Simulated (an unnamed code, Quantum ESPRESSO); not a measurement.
# Ru(0001) under a row of overlayers, part 6 of 9

Wanted: work-function changes of Ru(0001) along a row of adsorbates.

Quantum ESPRESSO 7.5; plane-wave DFT, PBE, GBRV ultrasoft pseudopotentials; geometry by the unnamed code with PAW datasets.

So far. Step 7 (Projected density of states, Si overlayer): The atomic orbitals miss 0.3 % of the occupied states; for empty states the projections can miss much more. Step 8 (Geometry from the unnamed code, Sn overlayer): The relaxation lowers the energy by 2 meV an atom. Held were the atoms numbered 1 and 2; the forces quoted are those on the free ones.

## (9) Ground state, Sn overlayer

Level of this step: plane-wave DFT, PBE, GBRV ultrasoft pseudopotentials (Quantum ESPRESSO 7.5).

Input file Sn.esm.in:

```
&control
  prefix = 'Sn.esm'
  outdir = './out'
  pseudo_dir = './pseudo'
  calculation = 'scf'
  tprnfor = .true.
/
&system
  ibrav = 0
  nat = 5
  ntyp = 2
  ecutwfc = 40
  ecutrho = 200
  occupations = 'smearing'
  smearing = 'mv'
  degauss = 0.02
  assume_isolated = 'esm'
  esm_bc = 'bc1'
/
&electrons
  conv_thr = 1e-07
  mixing_beta = 0.4
  electron_maxstep = 120
  mixing_mode = 'local-TF'
/
ATOMIC_SPECIES
  Ru  101.0700  ru_pbe_v1.2.uspp.F.UPF
  Sn  118.7100  sn_pbe_v1.4.uspp.F.UPF
CELL_PARAMETERS angstrom
  2.69999999998962 0.00000000000000 0.00000000000000
  1.34999999999481 2.33826859020899 0.00000000000000
  0.00000000000000 0.00000000000000 25.41520000000000
ATOMIC_POSITIONS crystal
  Ru  0.666666666667 0.666666666667 -0.174154503196
  Ru  -0.000000000000 -0.000000000000 -0.090015877496
  Ru  0.666666666667 0.666666666667 -0.005671983686
  Ru  -0.000000000000 -0.000000000000 0.077685252207
  Sn  0.333333333333 0.333333333333 0.174154503196
K_POINTS automatic
  12 12 1 0 0 0
```

On the command line:

```
OMP_NUM_THREADS=1 mpirun -n 4 pw.x -nk 4 -in Sn.esm.in > Sn.esm.out
```

Log:

```text
[banner, memory and clock lines left out]
Program PWSCF v.7.5 starts

          URL

     Message from routine setup:
     using ibrav=0 with symmetry is DISCOURAGED, use correct ibrav instead

     G-vector sticks info

     bravais-lattice index     =            0
     lattice parameter (alat)  =       5.1023  a.u.
     unit-cell volume          =    1082.8001 (a.u.)^3
     number of atoms/cell      =            5
     number of atomic types    =            2
     number of electrons       =        78.00
     number of Kohn-Sham states=           47
     kinetic-energy cutoff     =      40.0000  Ry
     charge density cutoff     =     200.0000  Ry
     scf convergence threshold =      1.0E-07
     mixing beta               =       0.4000
     number of iterations used =            8  local-TF  mixing
     Exchange-correlation=  SLA  PW   PBX  PBC
                           (   1   4   3   4   0   0   0)

     Effective Screening Medium Method
     Boundary Conditions: Vacuum-Slab-Vacuum
     total charge in unit cell        =   0.0000
     grid points for fit at edges     =        4

     celldm(1)=   5.102261  celldm(2)=   0.000000  celldm(3)=   0.000000
     celldm(4)=   0.000000  celldm(5)=   0.000000  celldm(6)=   0.000000

     crystal axes: (cart. coord. in units of alat)
               a(1) = (   1.000000   0.000000   0.000000 )
               a(2) = (   0.500000   0.866025   0.000000 )
               a(3) = (   0.000000   0.000000   9.413037 )

     reciprocal axes: (cart. coord. in units 2 pi/alat)
               b(1) = (  1.000000 -0.577350  0.000000 )
               b(2) = (  0.000000  1.154701  0.000000 )
               b(3) = (  0.000000  0.000000  0.106236 )

     PseudoPot. # 1 for Ru read from file:
     ./pseudo/ru_pbe_v1.2.uspp.F.UPF
     Pseudo is Ultrasoft + core correction, Zval = 16.0
     Generated by new atomic code, or converted to UPF format
     Using radial grid of  967 points,  6 beta functions with:
                l(1) =   0
                l(2) =   0
                l(3) =   1
                l(4) =   1
                l(5) =   2
                l(6) =   2
     Q(r) pseudized with  8 coefficients,  rinner =    1.300   1.300   1.300
                                                       1.300   1.300

     PseudoPot. # 2 for Sn read from file:
     ./pseudo/sn_pbe_v1.4.uspp.F.UPF
     Pseudo is Ultrasoft + core correction, Zval = 14.0
     Generated by new atomic code, or converted to UPF format
     Using radial grid of  891 points,  6 beta functions with:
                l(1) =   0
                l(2) =   0
                l(3) =   1
                l(4) =   1
                l(5) =   2
                l(6) =   2
     Q(r) pseudized with  8 coefficients,  rinner =    1.350   1.350   1.350
                                                       1.350   1.350

     atomic species   valence    mass     pseudopotential
     Ru               16.00   101.07000     Ru( 1.00)
     Sn               14.00   118.71000     Sn( 1.00)

      6 Sym. Ops. (no inversion) found

   Cartesian axes

     site n.     atom                  positions (alat units)
         1        Ru     tau(   1) = (   1.0000000   0.5773503  -1.6393228  )
         2        Ru     tau(   2) = (  -0.0000000  -0.0000000  -0.8473228  )
         3        Ru     tau(   3) = (   1.0000000   0.5773503  -0.0533906  )
         4        Ru     tau(   4) = (   0.0000000   0.0000000   0.7312542  )
         5        Sn     tau(   5) = (   0.5000000   0.2886751   1.6393228  )

     number of k points=    19  Marzari-Vanderbilt smearing, width (Ry)=  0.0200
                       cart. coord. in units 2pi/alat
        k(    1) = (   0.0000000   0.0000000   0.0000000), wk =   0.0138889
        k(    2) = (   0.0000000   0.0962250   0.0000000), wk =   0.0833333
        k(    3) = (   0.0000000   0.1924501   0.0000000), wk =   0.0833333
        k(    4) = (   0.0000000   0.2886751   0.0000000), wk =   0.0833333
        k(    5) = (   0.0000000   0.3849002   0.0000000), wk =   0.0833333
        k(    6) = (   0.0000000   0.4811252   0.0000000), wk =   0.0833333
        k(    7) = (   0.0000000  -0.5773503   0.0000000), wk =   0.0416667
        k(    8) = (   0.0833333   0.1443376   0.0000000), wk =   0.0833333
        k(    9) = (   0.0833333   0.2405626   0.0000000), wk =   0.1666667
        k(   10) = (   0.0833333   0.3367877   0.0000000), wk =   0.1666667
        k(   11) = (   0.0833333   0.4330127   0.0000000), wk =   0.1666667
        k(   12) = (   0.0833333  -0.6254628   0.0000000), wk =   0.1666667
        k(   13) = (   0.1666667   0.2886751   0.0000000), wk =   0.0833333
        k(   14) = (   0.1666667   0.3849002   0.0000000), wk =   0.1666667
        k(   15) = (   0.1666667  -0.6735753   0.0000000), wk =   0.1666667
        k(   16) = (   0.1666667  -0.5773503   0.0000000), wk =   0.0833333
        k(   17) = (   0.2500000  -0.7216878   0.0000000), wk =   0.0833333
        k(   18) = (   0.2500000  -0.6254628   0.0000000), wk =   0.1666667
        k(   19) = (   0.3333333  -0.5773503   0.0000000), wk =   0.0277778

     Dense  grid:    51901 G-vectors     FFT dimensions: (  24,  24, 225)

     Smooth grid:    37003 G-vectors     FFT dimensions: (  24,  24, 200)

     Initial potential from superposition of free atoms

     starting charge      72.9999, renormalised to      78.0000

     negative rho (up, down):  3.202E-01 0.000E+00
     Starting wfcs are   61 randomized atomic wfcs

     Self-consistent Calculation

     iteration #  1     ecut=    40.00 Ry     beta= 0.40
     Davidson diagonalization with overlap
     c_bands:  4 eigenvalues not converged
     c_bands:  3 eigenvalues not converged
     ethr =  1.00E-02,  avg # of iterations =  8.2

     negative rho (up, down):  3.183E-01 0.000E+00

     total energy              =    -935.45387661 Ry
     estimated scf accuracy    <     294.26507985 Ry

     iteration #  2     ecut=    40.00 Ry     beta= 0.40
     Davidson diagonalization with overlap
     ethr =  1.00E-02,  avg # of iterations =  1.1

     negative rho (up, down):  3.354E-01 0.000E+00

     total energy              =    -935.46130993 Ry
     estimated scf accuracy    <      31.84620060 Ry

     iteration #  3     ecut=    40.00 Ry     beta= 0.40
     Davidson diagonalization with overlap
     ethr =  1.00E-02,  avg # of iterations =  1.5

     negative rho (up, down):  3.614E-01 0.000E+00

     total energy              =    -935.33605549 Ry
     estimated scf accuracy    <       3.80392902 Ry

[...]
-10.1638 -10.0560  -9.3322  -8.8019  -8.7667  -8.1095  -7.0310  -6.9159
    -5.8853  -5.7709  -5.4271  -4.4753  -4.3462  -3.5265  -3.0522  -2.8785
    -2.6891  -2.5362  -2.4760  -2.2487  -1.3629  -0.8798   0.4248

          k = 0.0833 0.1443 0.0000 (  4569 PWs)   bands (ev):

   -77.5678 -77.4629 -77.1927 -77.0132 -47.8850 -47.5296 -47.2647 -47.2216
   -47.1741 -47.0849 -47.0108 -46.9262 -46.8624 -46.8261 -46.7255 -46.6282
   -26.9435 -26.8673 -26.6875 -26.2801 -26.1946 -17.1734 -11.2090 -10.2480
    -9.9043  -9.3573  -8.6449  -7.7220  -7.6078  -7.5113  -6.9966  -6.7669
    -6.6657  -6.5980  -6.4571  -6.2153  -6.0166  -5.8682  -5.5197  -5.2559
    -4.9252  -4.3605  -4.0800  -3.5104  -3.0587  -2.7243  -1.4287

          k = 0.0833 0.2406 0.0000 (  4605 PWs)   bands (ev):

   -77.5385 -77.4423 -77.1714 -76.9910 -47.8288 -47.5876 -47.4151 -47.3073
   -47.2323 -47.1406 -47.0814 -46.9843 -46.9031 -46.8702 -46.8380 -46.6723
   -27.0213 -26.7337 -26.4681 -26.3982 -26.2257 -16.3843 -10.4470  -9.6277
    -9.4054  -8.8893  -8.5294  -8.1478  -8.0257  -7.6810  -7.3195  -7.0492
    -6.7022  -6.4827  -6.1815  -6.1284  -5.9359  -5.4377  -5.1532  -5.0180
    -4.6059  -4.2627  -3.8251  -3.4774  -2.9496  -2.0452  -0.5340

          k = 0.0833 0.3368 0.0000 (  4626 PWs)   bands (ev):

   -77.5040 -77.4191 -77.1466 -76.9652 -47.7848 -47.7139 -47.5602 -47.3903
   -47.2968 -47.2211 -47.1639 -47.0472 -46.9956 -46.9182 -46.8674 -46.7228
   -27.1247 -26.5308 -26.5255 -26.2624 -26.2561 -15.1665  -9.9677  -9.5924
    -9.3912  -8.9467  -8.5781  -8.4127  -8.0033  -7.6891  -7.1388  -6.8382
    -6.6522  -6.2855  -6.0517  -5.7902  -5.5637  -4.9859  -4.5674  -4.2318
    -3.8333  -3.5864  -3.3717  -3.1651  -2.7381  -1.5357  -1.0395

          k = 0.0833 0.4330 0.0000 (  4641 PWs)   bands (ev):

   -77.4730 -77.3997 -77.1250 -76.9428 -47.8549 -47.8216 -47.6072 -47.4921
   -47.3504 -47.2712 -47.2219 -47.1285 -47.0348 -46.9590 -46.8745 -46.7661
   -27.2153 -26.6393 -26.3137 -26.2929 -26.1082 -13.5235 -10.0881  -9.9714
    -9.7523  -9.2145  -8.8158  -8.5820  -8.0914  -7.4621  -7.0262  -6.5161
    -6.2844  -5.9886  -5.7930  -5.1600  -4.8880  -4.5042  -4.0213  -3.9101
    -3.3649  -3.2610  -2.9228  -2.5116  -2.2346  -1.7263  -0.1048

          k = 0.0833-0.6255 0.0000 (  4650 PWs)   bands (ev):

   -77.4546 -77.3890 -77.1125 -76.9298 -47.9380 -47.8848 -47.6210 -47.5424
   -47.3799 -47.3014 -47.2421 -47.1652 -47.0562 -46.9831 -46.8771 -46.7910
   -27.2678 -26.7013 -26.3112 -26.1596 -26.0537 -11.5664 -10.2887 -10.2028
   -10.0188  -9.6187  -9.0830  -8.7036  -8.4142  -8.0099  -7.1864  -6.7980
    -6.3243  -5.6936  -5.5914  -4.9557  -4.4031  -3.9761  -3.5927  -3.2493
    -3.1872  -2.8447  -2.6276  -1.7665  -0.9023  -0.5217   0.7763

          k = 0.1667 0.2887 0.0000 (  4631 PWs)   bands (ev):

   -77.5087 -77.4222 -77.1499 -76.9687 -47.7829 -47.6719 -47.5440 -47.3568
   -47.3067 -47.2361 -47.1438 -47.0227 -46.9807 -46.9303 -46.8645 -46.7356
   -26.9998 -26.7029 -26.4975 -26.2723 -26.2531 -15.3656  -9.7470  -9.3169
    -8.9992  -8.8618  -8.5483  -8.3523  -8.0771  -7.8573  -7.3209  -7.1316
    -6.9707  -6.6051  -6.1089  -6.0822  -5.8630  -5.0820  -4.7686  -4.2247
    -3.7706  -3.5580  -3.4319  -3.1424  -2.6783  -1.2841   0.2440

          k = 0.1667 0.3849 0.0000 (  4637 PWs)   bands (ev):

   -77.4779 -77.4026 -77.1283 -76.9463 -47.7906 -47.7694 -47.6103 -47.4355
   -47.3764 -47.3088 -47.2076 -47.0862 -47.0375 -46.9857 -46.8719 -46.8034
   -27.0304 -26.5887 -26.5499 -26.3239 -26.1149 -13.9146  -9.5952  -9.5294
    -9.1378  -8.9798  -8.5155  -8.3421  -7.9560  -7.6546  -7.3215  -6.9132
    -6.6515  -6.4061  -6.2125  -5.9640  -5.4056  -4.9456  -4.4701  -3.6780
    -3.2285  -3.1636  -2.6506  -2.3980  -1.9397  -1.4454  -0.3931

          k = 0.1667-0.6736 0.0000 (  4644 PWs)   bands (ev):

   -77.4547 -77.3890 -77.1125 -76.9298 -47.8679 -47.8285 -47.6058 -47.5068
   -47.4308 -47.3476 -47.2506 -47.1400 -47.0621 -47.0285 -46.8752 -46.8530
   -27.0742 -26.6512 -26.3641 -26.3474 -26.0868 -12.0789  -9.8523  -9.7474
    -9.4798  -9.0383  -8.6509  -8.4311  -7.9027  -7.6339  -7.4880  -6.8299
    -6.5373  -6.2415  -5.7873  -5.4658  -5.2810  -4.7804  -4.1833  -3.9267
    -3.4176  -2.9967  -2.6798  -1.6519  -1.0890  -0.3815   0.2097

          k = 0.1667-0.5774 0.0000 (  4635 PWs)   bands (ev):

   -77.4460 -77.3842 -77.1067 -76.9238 -47.9016 -47.8511 -47.5987 -47.5384
   -47.4489 -47.3645 -47.2531 -47.1692 -47.0621 -47.0491 -46.8776 -46.8698
   -27.0922 -26.6734 -26.3787 -26.1948 -26.1540 -10.3283 -10.1326  -9.7894
    -9.6197  -9.5422  -8.7801  -8.4248  -8.3750  -7.9213  -7.4039  -7.0346
    -6.7610  -6.1317  -5.5235  -5.5201  -4.9657  -4.6121  -3.7660  -3.5591
    -3.4079  -3.0871  -2.7734  -1.3136  -0.9123   0.6600   1.0390

          k = 0.2500-0.7217 0.0000 (  4627 PWs)   bands (ev):

   -77.4547 -77.3890 -77.1125 -76.9298 -47.8148 -47.7972 -47.6264 -47.4593
   -47.4470 -47.4120 -47.2351 -47.1233 -47.0874 -47.0331 -46.9028 -46.8663
   -26.9077 -26.6176 -26.5237 -26.3987 -26.0908 -12.2565  -9.6181  -9.3934
    -9.0055  -8.7828  -8.5222  -8.2106  -7.8713  -7.6954  -7.2951  -6.9634
    -6.8678  -6.2921  -6.2117  -6.0032  -5.2546  -4.9125  -4.2048  -4.0387
    -3.4531  -3.1447  -2.7472  -2.5448  -1.6093  -0.2549   0.4517

          k = 0.2500-0.6255 0.0000 (  4632 PWs)   bands (ev):

   -77.4410 -77.3814 -77.1034 -76.9203 -47.8281 -47.7956 -47.6412 -47.5075
   -47.4864 -47.4362 -47.2595 -47.1532 -47.1117 -47.0520 -46.9645 -46.8695
   -26.8457 -26.6194 -26.4564 -26.4204 -26.1603 -10.3657  -9.7048  -9.3088
    -8.9716  -8.7723  -8.3851  -8.3271  -8.1625  -7.7798  -7.3152  -7.2026
    -6.8947  -6.4737  -5.9139  -5.7825  -5.5936  -5.0774  -4.3645  -3.8693
    -3.7552  -3.3615  -3.0190  -2.8232  -0.5820   1.4792   2.0977

          k = 0.3333-0.5774 0.0000 (  4629 PWs)   bands (ev):

   -77.4358 -77.3788 -77.1000 -76.9168 -47.7613 -47.7604 -47.7205 -47.5511
   -47.4757 -47.4411 -47.2937 -47.1467 -47.1011 -47.0749 -47.0234 -46.8691
   -26.6013 -26.5956 -26.5481 -26.5460 -26.2059  -9.7097  -8.9863  -8.9796
    -8.8761  -8.6246  -8.3623  -8.3239  -8.1781  -8.1405  -7.2841  -7.1022
    -6.9881  -6.4125  -6.3786  -5.7953  -5.7552  -5.5480  -4.9756  -3.7173
    -3.6887  -3.6602  -3.2013  -3.1998   0.1875   2.3571   2.3907

     the Fermi energy is    -4.3144 ev

!    total energy              =    -936.07017315 Ry
     estimated scf accuracy    <       0.00000008 Ry
     smearing contrib. (-TS)   =      -0.00115794 Ry
     internal energy E=F+TS    =    -936.06901521 Ry

     The total energy is F=E-TS. E is the sum of the following terms:
     one-electron contribution =   22645.56807490 Ry
     hartree contribution      =  -11338.81035898 Ry
     xc contribution           =    -146.97505253 Ry
     ewald contribution        =  -12095.85167860 Ry

     convergence has been achieved in  40 iterations

     negative rho (up, down):  3.105E-01 0.000E+00

     Forces acting on atoms (cartesian axes, Ry/au):

     atom    1 type  1   force =     0.00000000    0.00000000    0.01928047
     atom    2 type  1   force =     0.00000000    0.00000000   -0.01720994
     atom    3 type  1   force =     0.00000000    0.00000000   -0.00059627
     atom    4 type  1   force =     0.00000000    0.00000000   -0.00027066
     atom    5 type  2   force =     0.00000000    0.00000000   -0.00083015

     Total force =     0.025866     Total SCF correction =     0.003188
     SCF correction compared to forces is large: reduce conv_thr to get better values

     XML data file, charge density, pseudopotentials, collected wavefunctions

Note: The following floating-point exceptions are signalling: IEEE_DIVIDE_BY_ZERO IEEE_UNDERFLOW_FLAG
Note: The following floating-point exceptions are signalling: IEEE_DIVIDE_BY_ZERO IEEE_UNDERFLOW_FLAG
Note: The following floating-point exceptions are signalling: IEEE_DIVIDE_BY_ZERO IEEE_UNDERFLOW_FLAG
Note: The following floating-point exceptions are signalling: IEEE_DIVIDE_BY_ZERO IEEE_UNDERFLOW_FLAG
```

Numbers from this step:

- free energy: -12735.8835 eV
- Fermi energy: -4.314 eV
- vacuum line at the lower end of the cell, over the Fermi level: 5.051 eV
- vacuum line at the upper end of the cell, over the Fermi level: 3.577 eV

The potential energy, planar mean oscillates, so the rows of the table below give means over windows of 2.15 Å about each position, cut where the curve ends. Its maxima inside the range that stand out by 2 % of the span (Å: eV): -3.4: -1.84, -1.2: -2.02, 0.9: -2.14, 3.2: -1.19. Its minima: -4.4: -48.7, -2.3: -49.1, -0.1: -49.0, 1.9: -48.4, 4.4: -26.8.

Electrostatic potential energy of an electron; zero at the Fermi level. The potential energy, planar mean by z; means over each step:

z (Å), potential energy, planar mean (eV) and a bar from the least value:
```
   -11.58        5.1 ##############################
    -9.43        5.1 ##############################
    -7.28        4.9 ##############################
    -5.12      -15.6 ######
    -2.97      -20.3 
    -0.82      -20.3 
     1.33      -20.4 
     3.48      -12.0 ##########
     5.63       -5.0 ##################
     7.78        3.5 ############################
     9.93        3.6 ############################
    12.08        3.6 ############################
```

The covered face stands at 3.58 eV against 5.07 eV when clean.

Inside the slab this potential holds the local part of the pseudopotentials, which can be repulsive at the nuclei; only its value in the vacuum has a meaning of its own.

[end of part 6 of 9]

[Logs are printed without paths, hosts, clocks, repeated set-up lines and the standing remarks that a program may print on its own settings, such as how far it seeks lower states.]

[Hosts, paths, dates, database ids (printed as entryN), source tags and the programs' standing remarks are cut or masked in the printed files.]

[Maps of the electrostatic potential energy from the unnamed code leave out the sawtooth potential of an applied field or a dipole correction, so their vacuum need not be flat; planar profiles and work functions include it.]
